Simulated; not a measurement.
# Settings and their price: random alloy of the diamond Si-Ge line, x = 0.5 (64 atoms)

The cell holds 64 atoms: 32 Si and 32 Ge. Its edges and angles: a = 11.229 Å, b = 11.229 Å, c = 11.229 Å, α = 90.0°, β = 90.0°, γ = 90.0°. It derives from Si (diamond Si-Ge) and Ge, repeated 2×2×2. Diamond Si-Ge: 64 atoms, 32 of 64 Si sites given to Ge at random, cell and internal coordinates interpolated linearly between the end members (Vegard's rule); not relaxed, displaced by a Gaussian of 0.02 Å. Lattice constants are starting values near those of PBE.

Geometry: as built.

Reference run: Kohn-Sham DFT, PBE, PAW (set soft_2), plane waves, cutoff 420 eV, Γ point, fixed occupations.

| Item | Value |
| --- | --- |
| r.m.s. force component | 0.3548 eV/Å |
| pressure | -0.06778 GPa |
| gap (highest filled to lowest empty level) | 0.4546 eV |
| SCF cycles | 8 |
| time | 21 s on 4 threads of Arm Neoverse V1, shared host |

Q: Estimate how much each variant changes the results, and its time and memory.
- dispersion D3(BJ)
- functional revPBE
- functional LDA
- cutoff 300 eV
- k-mesh 2×2×2
- cutoff 350 eV
- hamiltonian.xc = "lda", scf.eigensolver.kind = "davidson" and scf.initial_density.chi_scale = 0.0

Differences are against the plane-wave reference (Kohn-Sham DFT, PBE, PAW (set soft_2), plane waves), whose r.m.s. force component is 0.355 eV/Å. Energies are set beside the reference only for runs with its functional, potentials and electron count. The program adds a Pulay correction for the finite basis to its stress, so pressure follows the cutoff otherwise than in a code without one. Times are for 4 threads of Arm Neoverse V1, shared host. The reference's time includes ELF and grids, which some other runs skip.

```
                                                                                              run  Δ force, r.m.s. (meV/Å)  share of r.m.s. force (%)  Δ energy (meV/atom)  Δ pressure (GPa)  Δ gap (eV)  cycles     time  host memory (GiB)
                                                                                        reference                        -                          -                    -                 -           -       8     21 s                1.7
                                                                                dispersion D3(BJ)                     14.4                       4.06                    -             -1.96           0       8     19 s                1.7
                                                                                functional revPBE                     8.86                       2.50                    -              1.23        0.06       8     19 s                1.7
                                                                                   functional LDA                     50.6                       14.3                    -             -4.12      -0.142       8     18 s                1.5
                                                                                    cutoff 300 eV                     3.10                      0.873                 68.9            0.0386     -0.0037       8     12 s                1.1
                                                                                     k-mesh 2×2×2                     13.7                       3.87                 -115            -0.327      0.0066       8  3.4 min                5.9
                                                                                    cutoff 350 eV                    0.595                      0.168                 6.38            9.0e-4     -8.0e-4       9     16 s                1.3
hamiltonian.xc = "lda", scf.eigensolver.kind = "davidson" and scf.initial_density.chi_scale = 0.0                     50.6                       14.3                    -             -4.12      -0.142      10     41 s                1.7
```

Among the changes of functional, dispersion, potentials or spin set against this reference that can be judged, functional LDA moves the forces most, by 51 meV/Å r.m.s. (14 %). Left aside, for changing more than the model or being in doubt: hamiltonian.xc = "lda", scf.eigensolver.kind = "davidson" and scf.initial_density.chi_scale = 0.0 (51 meV/Å). Among numerical settings the force difference runs from 0.59 meV/Å (cutoff 350 eV) to 14 meV/Å (k-mesh 2×2×2). The tighter setting k-mesh 2×2×2 moves forces by 3.9 %, so the reference isn't converged in that respect. 

[Logs are printed without paths, hosts, clocks, repeated set-up lines and the standing remarks that a program may print on its own settings, such as how far it seeks lower states.]

[Hosts, paths, dates, database ids (printed as entryN), source tags and the programs' standing remarks are cut or masked in the printed files.]
